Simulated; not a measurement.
# 1T-NiSe2 bilayer (AA) in a perpendicular field, part 4 of 4

What dipole does a perpendicular field induce in the 1T-NiSe2 bilayer (AA)? A positive field points along +c.

Plane-wave DFT, r2SCAN-D4, built-in PAW (the session's first sound run).

So far. Step 17 (Same geometry, cutoff 420 eV, functional PBE (run 2)): The dipole is -0.0585 e·Å. Step 18 (Response at this level): The induced dipole is that of a conductor 9.90 Å thick.

## (19) Same geometry, cutoff 500 eV, functional r2SCAN

This step: plane-wave DFT, r2SCAN, built-in PAW.

The geometry is kept and the functional is r2SCAN; other changes against the main runs: SCF threshold 1.0e-10 → 1.0e-09 eV, k-mesh 18×18×1 → 6×6×1 and no dispersion term, which doesn't act on the electrons.

Contents of input.yaml:

```yaml
crystal:
  lattice:
    - [3.5148350904, 0.0, 0.0]
    - [-1.7574175452, 3.0439364784, 0.0]
    - [0.0, 0.0, 25.4989498154]
  atoms:
    - { symbol: Se, position: [0.6666666667, 0.3333333333, 0.3529557125] }
    - { symbol: Ni, position: [0.0, 0.0, 0.4021234699] }
    - { symbol: Se, position: [0.3333333333, 0.6666666667, 0.4499211528] }
    - { symbol: Se, position: [0.6666666667, 0.3333333333, 0.5500788472] }
    - { symbol: Ni, position: [0.0, 0.0, 0.5978765301] }
    - { symbol: Se, position: [0.3333333333, 0.6666666667, 0.6470442875] }
kpoints:
  mp_grid: { grid: [6, 6, 1] }
hamiltonian:
  xc: r2scan
scf:
  occupations: { method: fermi_dirac, width: 0.05 }
  convergence: { dr2_threshold: 1.0e-09 }
efield:
  axis: 3
  dipole_correction: true
  ramp_position: 0.9569
  ramp_width: 0.0863
  amplitude: 0.1
output:
  write_potential: true
  write_density: true
  volumetric_format: npy
```

On the command line:

```console
$ dft run input.yaml --threads 4 --pin off --max-ram 12288MiB --backend cpu --events-out ev --progress --plain --runs-dir out
```

Numbers of over 12 decimals in the logs are rounded to 6 here.

The log of the run:

```text
[...]
Crystal: 6 atoms, lattice volume = 272.812 Å³
Basis set: ecut = 500 eV, 6933 PW (Γ), exchange–correlation on 108×108×768 points (64 copies of the dense FFT grid, shifted against one another)
Bands: 60, of which v1, the nominal top of the filled ones, is band 50 counted from 1 (49 counted from 0)
Symmetry: 6 space group operations
k-points: 7 of 36 (time reversal used)
[...]
k-point 0: bands = [... 46 lower, 1.1661, 1.3986, 1.3986, 1.9697, 2.9126, 2.9126, 3.1724, 3.1724, ... 6 higher]
  k-point 1: bands = [... 46 lower, 0.6404, 0.6546, 0.9427, 1.3925, 2.0272, 2.5690, 2.7594, 3.1395, ... 6 higher]
  k-point 2: bands = [... 46 lower, -0.3393, -0.2774, -0.0972, 0.6198, 1.8150, 2.6032, 2.6140, 3.1376, ... 6 higher]
  k-point 6: bands = [... 46 lower, -0.6215, -0.6213, -0.4037, -0.3988, 1.6084, 1.6118, 2.6477, 2.6510, ... 6 higher]
[key lines of the parts left out:]
SCF converged after 15 iterations
Free energy (F): -33604.870495 eV
Fermi energy:    1.552304 eV
Dipole field:    D = 0.038435 V/Å  (p = 0.057947 e·Å, saw-weighted, corrected)
```

Elapsed: 15 s, on 4 threads of Arm Neoverse V1, shared host; peak memory 1.1 GiB; 56 s of CPU time.

The dipole is 0.0579 e·Å.

## (20) Same geometry, cutoff 500 eV, functional r2SCAN (run 2)

The same run in the opposite field.

Edit input.yaml of step 19 so:

```diff
@@ -24,3 +24,3 @@
   ramp_width: 0.0863
-  amplitude: 0.1
+  amplitude: -0.1
 output:
```

The log of the run:

```text
[...]
Crystal: 6 atoms, lattice volume = 272.812 Å³
Basis set: ecut = 500 eV, 6933 PW (Γ), exchange–correlation on 108×108×768 points (64 copies of the dense FFT grid, shifted against one another)
Bands: 60, of which v1, the nominal top of the filled ones, is band 50 counted from 1 (49 counted from 0)
Symmetry: 6 space group operations
k-points: 7 of 36 (time reversal used)
[...]
k-point 0: bands = [... 46 lower, 1.1663, 1.3988, 1.3988, 1.9698, 2.9128, 2.9128, 3.1726, 3.1726, ... 6 higher]
  k-point 1: bands = [... 46 lower, 0.6405, 0.6547, 0.9429, 1.3926, 2.0274, 2.5692, 2.7596, 3.1396, ... 6 higher]
  k-point 2: bands = [... 46 lower, -0.3391, -0.2773, -0.0971, 0.6200, 1.8152, 2.6033, 2.6142, 3.1378, ... 6 higher]
  k-point 6: bands = [... 46 lower, -0.6213, -0.6211, -0.4036, -0.3986, 1.6086, 1.6119, 2.6479, 2.6512, ... 6 higher]
[key lines of the parts left out:]
SCF converged after 15 iterations
Free energy (F): -33604.870495 eV
Fermi energy:    1.552460 eV
Dipole field:    D = -0.038435 V/Å  (p = -0.057947 e·Å, saw-weighted, corrected)
```

The job ended after 15 s (4 threads; peak memory 1.1 GiB).

The dipole is -0.0579 e·Å.

## (21) Response at this level

This step: plane-wave DFT, r2SCAN, built-in PAW; response to a field along the normal, atoms held.

The induced dipole is that of a conductor 9.80 Å thick.

## (22) Same geometry, cutoff 420 eV, functional HSE06

This step: plane-wave DFT, HSE06, built-in PAW.

The geometry is kept and the functional is HSE06; other changes against the main runs: SCF threshold 1.0e-10 → 1.0e-09 eV, cutoff 500 → 420, k-mesh 18×18×1 → 6×6×1 and no dispersion term, which doesn't act on the electrons.

Edit input.yaml of step 20 so:

```diff
@@ -15,3 +15,3 @@
 hamiltonian:
-  xc: r2scan
+  xc: hse06
 scf:
@@ -24,3 +24,3 @@
   ramp_width: 0.0863
-  amplitude: -0.1
+  amplitude: 0.1
 output:
```

The log of the run:

```text
[...]
Crystal: 6 atoms, lattice volume = 272.812 Å³
Basis set: ecut = 420 eV, 5311 PW (Γ)
Bands: 60, of which v1, the nominal top of the filled ones, is band 50 counted from 1 (49 counted from 0)
Symmetry: 6 space group operations
k-points: 7 of 36 (time reversal used)
[...]
k-point 1: bands = [... 46 lower, 0.3630, 0.4671, 0.7007, 1.3587, 2.1664, 2.7697, 3.0335, 3.4790]
  k-point 2: bands = [... 46 lower, -0.8816, -0.7206, -0.5419, 0.4223, 1.9994, 2.8970, 2.9066, 3.5101]
  k-point 6: bands = [... 46 lower, -1.7763, -1.7725, -1.4002, -1.3927, 1.8356, 1.8397, 3.0061, 3.0099]
  guard bands above this table: 6 of the run's 60 bands. The solve was not asked for them (output.publish_guard_bands: true or output.eigenvalues: true publishes all)
[key lines of the parts left out:]
Free energy (F): -33559.056825 eV
Fermi energy:    1.752139 eV
Dipole field:    D = 0.038358 V/Å  (p = 0.057830 e·Å, saw-weighted, corrected)
```

Run time: 81 s. Hardware: 4 threads; peak memory 3.8 GiB; 5.2 min of CPU time.

The dipole is 0.0578 e·Å.

## (23) Same geometry, cutoff 420 eV, functional HSE06 (run 2)

The same run in the opposite field.

Edit input.yaml of step 22 so:

```diff
@@ -24,3 +24,3 @@
   ramp_width: 0.0863
-  amplitude: 0.1
+  amplitude: -0.1
 output:
```

The log of the run:

```text
[...]
Crystal: 6 atoms, lattice volume = 272.812 Å³
Basis set: ecut = 420 eV, 5311 PW (Γ)
Bands: 60, of which v1, the nominal top of the filled ones, is band 50 counted from 1 (49 counted from 0)
Symmetry: 6 space group operations
k-points: 7 of 36 (time reversal used)
[...]
--- Band table (eV; the first three rows and the last of 7) ---
  k-point 0: bands = [... 46 lower, 1.0629, 1.3135, 1.3135, 2.0335, 3.1283, 3.1283, 3.4443, 3.4443]
  k-point 1: bands = [... 46 lower, 0.3632, 0.4673, 0.7009, 1.3588, 2.1666, 2.7698, 3.0337, 3.4792]
  k-point 2: bands = [... 46 lower, -0.8815, -0.7205, -0.5417, 0.4225, 1.9996, 2.8971, 2.9068, 3.5103]
  k-point 6: bands = [... 46 lower, -1.7761, -1.7724, -1.4000, -1.3926, 1.8358, 1.8398, 3.0063, 3.0100]
[...]
[key lines of the parts left out:]
Free energy (F): -33559.056825 eV
Fermi energy:    1.752296 eV
Dipole field:    D = -0.038352 V/Å  (p = -0.057822 e·Å, saw-weighted, corrected)
```

Run time: 81 s. Hardware: 4 threads; peak memory 3.8 GiB.

The dipole is -0.0578 e·Å.

## (24) Side by side

Times are for 4 threads of Arm Neoverse V1, shared host. Results by setting:

| no. | functional | field | dipole along the normal (e·Å) | time | memory (GiB) |
| --- | --- | --- | --- | --- | --- |
| 1 | lda | 0.1 V/Å | 0.05859 | 5 s | 0.64 |
| 2 | lda | -0.1 V/Å | -0.05859 | 4.9 s | 0.64 |
| 3 | pbe | 0.1 V/Å | 0.05852 | 4.9 s | 0.65 |
| 4 | pbe | -0.1 V/Å | -0.05852 | 4.9 s | 0.66 |
| 5 | r2scan | 0.1 V/Å | 0.05795 | 15 s | 1.1 |
| 6 | r2scan | -0.1 V/Å | -0.05795 | 15 s | 1.1 |
| 7 | hse06 | 0.1 V/Å | 0.05783 | 81 s | 3.8 |
| 8 | hse06 | -0.1 V/Å | -0.05782 | 81 s | 3.8 |

## (25) Response at this level

This step: plane-wave DFT, HSE06, built-in PAW; response to a field along the normal, atoms held.

The induced dipole is that of a conductor 9.78 Å thick.

## (26) The same run with other settings: basis.ecutwfc = "550 eV"

This step: plane-wave DFT, r2SCAN-D4, built-in PAW.

A run with a changed input: it repeats the earlier run at 0.05 V/Å with basis.ecutwfc to 550 eV.

input.yaml, the sections that differ from step 23:

```yaml
kpoints:
  mp_grid: { grid: [18, 18, 1] }
  band_path:
    path: [[0, 0, 0], [0.5, 0, 0], [0.33333333, 0.33333333, 0], [0, 0, 0]]
    npoints: 16
hamiltonian:
  xc: r2scan
  dispersion: d4
scf:
  occupations: { method: fermi_dirac, width: 0.05 }
  convergence: { dr2_threshold: 1.0e-10 }
efield:
  axis: 3
  dipole_correction: true
  ramp_position: 0.97
  ramp_width: 0.06
  amplitude: 0.05
basis:
  ecutwfc: "550 eV"
# crystal, output: as in step 23
```

The log of the run:

```text
[...]
Crystal: 6 atoms, lattice volume = 272.812 Å³
Basis set: ecut = 550 eV, 8053 PW (Γ), exchange–correlation on 108×108×800 points (64 copies of the dense FFT grid, shifted against one another)
Bands: 60, of which v1, the nominal top of the filled ones, is band 50 counted from 1 (49 counted from 0)
Symmetry: 6 space group operations
k-points: 37 of 324 (time reversal used)
[...]
SCF iter   1: F=—  HF=-33605.465036 eV  |F-HF|=—  |Δ(HF+E_count)|=         —  Δρ=5.88e-3  dr2=5.11e-1  dr2_τ=7.85e-2  ethr=1.77e-3  p=-0.000 e·Å  D=-1.64e-14 V/Å  ΔV_dip=0.00 eV  dr2_dipole=2.13e-1  V_vac-E_F(+/−)=5.82/4.65 eV  ⟨swp⟩=9.3  Hψ=9646  notcnv=0  defer=28
[...]
SCF iter  17: F=-33605.626566 eV  HF=-33605.626566 eV  |F-HF|=1.89e-10  |Δ(HF+E_count)|=  2.91e-11  Δρ=1.50e-8  dr2=2.71e-12  dr2_τ=2.10e-14  ethr=1.00e-12  p=0.029 e·Å  D=1.92e-2 V/Å  ΔV_dip=-0.49 eV  dr2_dipole=5.06e-13  V_vac-E_F(+/−)=5.47/4.79 eV  ⟨swp⟩=4.5  Hψ=4707  notcnv=0
SCF 1 converged in 17 iterations: F = -33605.626566 eV  dr2 = 2.71e-12
[...]
SCF converged after 17 iterations
[...]
Free energy (F): -33605.626566 eV
[...]
Internal energy: -33605.605425 eV  (E = F + TS)
E sigma→0 (E₀):  -33605.615995 eV
Entropy (-TS):   -0.021141 eV (-3.523 meV/atom)
Fermi energy:    1.537320 eV
Dipole field:    D = 0.019208 V/Å  (p = 0.028959 e·Å, saw-weighted, corrected)
Work function:   not extracted (applied field tilts the vacuum); planar V_es + V_field profile in the machine report
[...]
--- Band table (eV; the first three rows and the last of 37) ---
  k-point 0: bands = [... 46 lower, 1.1552, 1.3877, 1.3877, 1.9559, 2.9064, 2.9064, 3.1674, 3.1674, ... 6 higher]
  k-point 1: bands = [... 46 lower, 1.0906, 1.1816, 1.3373, 2.0466, 2.7224, 2.8817, 2.9967, 3.1605, ... 6 higher]
  k-point 2: bands = [... 46 lower, 0.7540, 0.9109, 1.1837, 1.9207, 2.4775, 2.5917, 2.8218, 3.1458, ... 6 higher]
  k-point 36: bands = [... 46 lower, -0.6178, -0.6177, -0.4007, -0.3980, 1.6063, 1.6082, 2.6431, 2.6449, ... 6 higher]
```

Wall time 94 s (4 threads); peak memory 1.8 GiB.

This step gave:

- energy at zero smearing: -33605.6160 eV
- dipole along the normal: 0.02896 e·Å

Electronic bands along the path, in eV, zero at the Fermi level:

| point | band 47 | band 48 | band 49 | band 50 | band 51 | band 52 | band 53 | band 54 |
| --- | --- | --- | --- | --- | --- | --- | --- | --- |
| Γ | -0.38 | -0.15 | -0.15 | 0.42 | 1.37 | 1.37 | 1.63 | 1.63 |
| halfway | -1.37 | -1.33 | -1.10 | -0.46 | -0.07 | 1.08 | 1.13 | 1.59 |
| M | -2.54 | -2.36 | -2.34 | -1.55 | 0.61 | 1.03 | 1.10 | 1.60 |
| halfway | -2.36 | -2.13 | -1.98 | -1.66 | 0.38 | 0.50 | 0.88 | 1.34 |
| K | -2.16 | -2.15 | -1.94 | -1.94 | 0.07 | 0.07 | 1.11 | 1.11 |
| halfway | -1.66 | -1.62 | -1.14 | -0.56 | 0.44 | 0.59 | 0.70 | 1.44 |
| Γ | -0.38 | -0.15 | -0.15 | 0.42 | 1.37 | 1.37 | 1.63 | 1.63 |

```csv
quantity,this run,earlier run,difference
dipole along the normal (e·Å),0.02896,0.02896,6.0e-9
```

The dipole moves by under 0.5 % or 5e-5 e·Å.

Of the bands kept, 2 cross the Fermi level on this path.

## (27) A changed input

An input spoilt on purpose, to show how the run answers: it repeats the earlier run at 0.05 V/Å with crystal.lattice to [[2.46038456, 0.0, -0.0], [-1.23019228, 2.13075553, -0.0], [0.0, 0.0, 17.84926487]], and scf.max_iter set to 80.

The cell differs from the one that the last finished run ended in (a 3.515 → 2.460 Å, b 3.515 → 2.460 Å, c 25.499 → 17.849 Å).

Edit input.yaml of step 26 so:

```diff
@@ -2,5 +2,5 @@
   lattice:
-    - [3.5148350904, 0.0, 0.0]
-    - [-1.7574175452, 3.0439364784, 0.0]
-    - [0.0, 0.0, 25.4989498154]
+    - [2.46038456, 0.0, 0.0]
+    - [-1.23019228, 2.13075553, 0.0]
+    - [0.0, 0.0, 17.84926487]
   atoms:
@@ -23,2 +23,3 @@
   convergence: { dr2_threshold: 1.0e-10 }
+  max_iter: 80
 efield:
@@ -33,3 +34 @@
   volumetric_format: npy
-basis:
-  ecutwfc: "550 eV"
```

The log of the run:

```text
[...]
Crystal: 6 atoms, lattice volume = 93.574 Å³
Basis set: ecut = 500 eV, 2411 PW (Γ), exchange–correlation on 72×72×540 points (64 copies of the dense FFT grid, shifted against one another)
Bands: 60, of which v1, the nominal top of the filled ones, is band 50 counted from 1 (49 counted from 0)
Symmetry: 6 space group operations
k-points: 37 of 324 (time reversal used)
[...]
SCF iter   1: F=—  HF=-33507.428945 eV  |F-HF|=—  |Δ(HF+E_count)|=         —  Δρ=6.05e-2  dr2=8.10e1  dr2_τ=1.66e0  ethr=1.77e-3  p=0.000 e·Å  D=4.55e-13 V/Å  ΔV_dip=-0.00 eV  dr2_dipole=1.74e0  V_vac-E_F(+/−)=-3.31/-4.15 eV  ⟨swp⟩=16.8  Hψ=16862  notcnv=0  defer=37
[...]
SCF iter  15: F=-33504.239114 eV  HF=-33504.239114 eV  |F-HF|=1.11e-9  |Δ(HF+E_count)|=   3.18e-9  Δρ=2.34e-7  dr2=4.05e-11  dr2_τ=5.23e-13  ethr=1.00e-12  p=0.012 e·Å  D=2.30e-2 V/Å  ΔV_dip=-0.41 eV  dr2_dipole=1.60e-12  V_vac-E_F(+/−)=3.87/3.48 eV  ⟨swp⟩=30.8  Hψ=22283  notcnv=0
SCF 1 converged in 15 iterations: F = -33504.239114 eV  dr2 = 4.05e-11
[...]
SCF converged after 15 iterations
Free energy (F): -33504.239114 eV
[...]
Internal energy: -33504.218956 eV  (E = F + TS)
E sigma→0 (E₀):  -33504.229035 eV
Entropy (-TS):   -0.020158 eV (-3.360 meV/atom)
Fermi energy:    15.833397 eV
Dipole field:    D = 0.023010 V/Å  (p = 0.011899 e·Å, saw-weighted, corrected)
Work function:   not extracted (applied field tilts the vacuum); planar V_es + V_field profile in the machine report
[...]
--- Band table (eV; the first three rows and the last of 37) ---
  k-point 0: bands = [... 46 lower, 17.4218, 18.3407, 18.6041, 18.8427, 18.9195, 18.9195, 19.3380, 21.1267, ... 6 higher]
  k-point 1: bands = [... 46 lower, 16.9134, 18.2609, 18.6095, 18.6404, 18.8060, 18.9136, 19.3560, 20.7379, ... 6 higher]
  k-point 2: bands = [... 46 lower, 15.8312, 16.6895, 17.9949, 18.0478, 18.8996, 19.1471, 19.4624, 20.2706, ... 6 higher]
  k-point 36: bands = [... 46 lower, 7.9985, 7.9986, 10.8647, 10.8712, 14.2034, 14.2082, 18.1365, 18.1370, ... 6 higher]
```

Elapsed: 49 s, on 4 threads; peak memory 0.74 GiB.

| quantity | this run | earlier run | difference |
| --- | --- | --- | --- |
| dipole along the normal (e·Å) | 0.01190 | 0.02896 | -0.017 |

It moves by -0.0171 e·Å.

The fault (a lattice far too small) shows in the results, which are not taken further.

## (28) Summary of results

- gap without field: none
- work function, upper face: 5.14 eV
- equivalent conductor thickness, atoms held: 9.80 Å
- equivalent conductor thickness, atoms relaxed: 9.80 Å
- equivalent conductor thickness, LDA: 9.91 Å
- equivalent conductor thickness, PBE: 9.90 Å
- equivalent conductor thickness, r2SCAN: 9.80 Å
- equivalent conductor thickness, HSE06: 9.78 Å

The induced dipole equals that of a perfect conductor 9.80 Å thick, while the outer atoms lie 7.50 Å apart. Across the functionals the thickness runs from 9.78 to 9.91 Å; those runs use a coarser k-mesh, so they are to be compared with each other. There is no gap over 0.03 eV, with or without the field. The main runs have no spin polarisation; a magnetic state could lie lower and would change these results. Spin-orbit coupling is left out.

[Logs are printed without paths, hosts, clocks, repeated set-up lines and the standing remarks that a program may print on its own settings, such as how far it seeks lower states.]

[Hosts, paths, dates, database ids (printed as entryN), source tags and the programs' standing remarks are cut or masked in the printed files.]

[Maps of the electrostatic potential energy from the program leave out the sawtooth potential of an applied field or a dipole correction, so their vacuum need not be flat; planar profiles and work functions include it.]
